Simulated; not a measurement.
# Calculated records

### Y2COF MXene bilayer (AA) in a perpendicular field

The cell holds 10 atoms: 2 F, 4 Y, 2 C and 2 O. Cell: a = 3.589 Å, b = 3.589 Å, c = 29.365 Å, α = 90.0°, β = 90.0°, γ = 120.0°. Regions: layer 1: Y2COF MXene, 5 atoms (1 F, 2 Y, 1 C and 1 O); layer 2: Y2COF MXene, 5 atoms (1 F, 2 Y, 1 C and 1 O). Vacuum lies along c.

```
method                                        : plane-wave DFT, PBE-D3(BJ), built-in PAW (and 2 further levels or steps)
program                                       : unnamed code
settings of one run                           : cutoff 420 eV, 18×18×1 k-mesh, smearing width 0.02585 eV, collinear spin, 2 layers, stack Y2COF MXene bilayer (AA), PAW set soft 2, starting moments 0.01 0.04 0.48 0.01 0.01 -0.01 -0.05 -0.78 -0.01 -0.06 μB
cost                                          : 11 runs, 28 min in all on 4 threads of Arm Neoverse V2, shared host (the runs of this entry)
notes                                         : The run is spin-polarised, with a total moment of -0.47 μB a cell (absolute 2.03). The program’s warnings: xc potential rough in thin density. There is no gap over 0.03 eV, with or without the field. For an open d or f shell that can be the fault of a semilocal functional without a Hubbard term. Spin-orbit coupling is left out. The MXene’s terminations sit over the metal atoms of its far layer; the site over carbon or nitrogen, which some compounds prefer, was not run.
gap without field                             : none
work function, upper face                     : 5.25 eV
step between the vacuum levels                : 0.779 eV
equivalent conductor thickness, atoms held    : 11.9 Å
equivalent conductor thickness, atoms relaxed : 13.0 Å
```

The induced dipole equals that of a perfect conductor 11.94 Å thick, while the outer atoms lie 11.36 Å apart. The two faces differ: the vacuum level above lies 0.78 eV higher than the one below.

[Logs are printed without paths, hosts, clocks, repeated set-up lines and the standing remarks that a program may print on its own settings, such as how far it seeks lower states.]

[Hosts, paths, dates, database ids (printed as entryN), source tags and the programs' standing remarks are cut or masked in the printed files.]

[Maps of the electrostatic potential energy from the program leave out the sawtooth potential of an applied field or a dipole correction, so their vacuum need not be flat; planar profiles and work functions include it.]
